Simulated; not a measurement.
Entries from a set of simulations; values are calculated unless marked as measured.

**Relaxing twisted Zr2CO2 MXene bilayer, 38.21° (70 atoms)**

The cell holds 70 atoms: 14 C, 28 Zr and 28 O. Its edges and angles: a = 8.757 Å, b = 8.757 Å, c = 28.150 Å, α = 90.0°, β = 90.0°, γ = 120.0°. It derives from Zr2CO2 (Zr2CO2 MXene). Zr2CO2 MXene (a = 3.31 A) under Zr2CO2 MXene (a = 3.31 A), bilayer, commensurate cell of 7 unit cells a layer, twist 38.21 deg; facing atoms 2.95 A apart; 16 A of vacuum; flat layers, displaced by a Gaussian of 0.01 A; then relaxed. Regions: layer 1, 35 atoms (7 C, 14 Zr and 14 O); layer 2, 35 atoms (7 C, 14 Zr and 14 O). Vacuum lies along c.

| Item | Value |
| --- | --- |
| method | Kohn-Sham DFT, revPBE+D3(BJ), PAW (set soft_2), plane waves |
| program | unnamed code |
| settings of one run | cutoff 420 eV, 1×1×1 k-mesh, Gaussian occupations, smearing width 0.05 eV, threads 4, repeats 1×1×1 |
| cost | 3 runs, 62 s in all on 4 threads of Intel Xeon 6975P-C (Granite Rapids), shared host (the runs of this entry) |
| notes | One k-point samples the zone, so gaps and level spacings can miss the band edges. The program’s warnings: xc potential rough in thin density. Only the Γ point is sampled, in a cell whose shortest periodic width is 8 Å. |
| energy change in the relaxation | -7.144 meV/atom |
| r.m.s. displacement | 0.146 Å |
| largest displacement | 0.202 Å |
| free energy per atom | -1955.0134 eV/atom |
| r.m.s. force component | 0.00644 eV/Å |
| spacing of highest filled and lowest empty level | 1.6 eV |
| potential in mid-vacuum, over the Fermi level | 4.663 eV |
| wall time of the 3 DFT runs | 62 s |

Relaxation lowers the energy by 7.14 meV/atom and moves atoms by 0.15 Å r.m.s.; the r.m.s. force component goes from 0.24 to 0.0064 eV/Å, and the gap from 1.65 to 1.60 eV. By the final cutoffs no bond was broken or made. From the first step to the last the energy fell by 0.500 eV, and the largest move was 0.20 Å (O9).

[Hosts, paths, dates, database ids (printed as entryN), source tags and the programs' standing remarks are cut or masked in the printed files.]
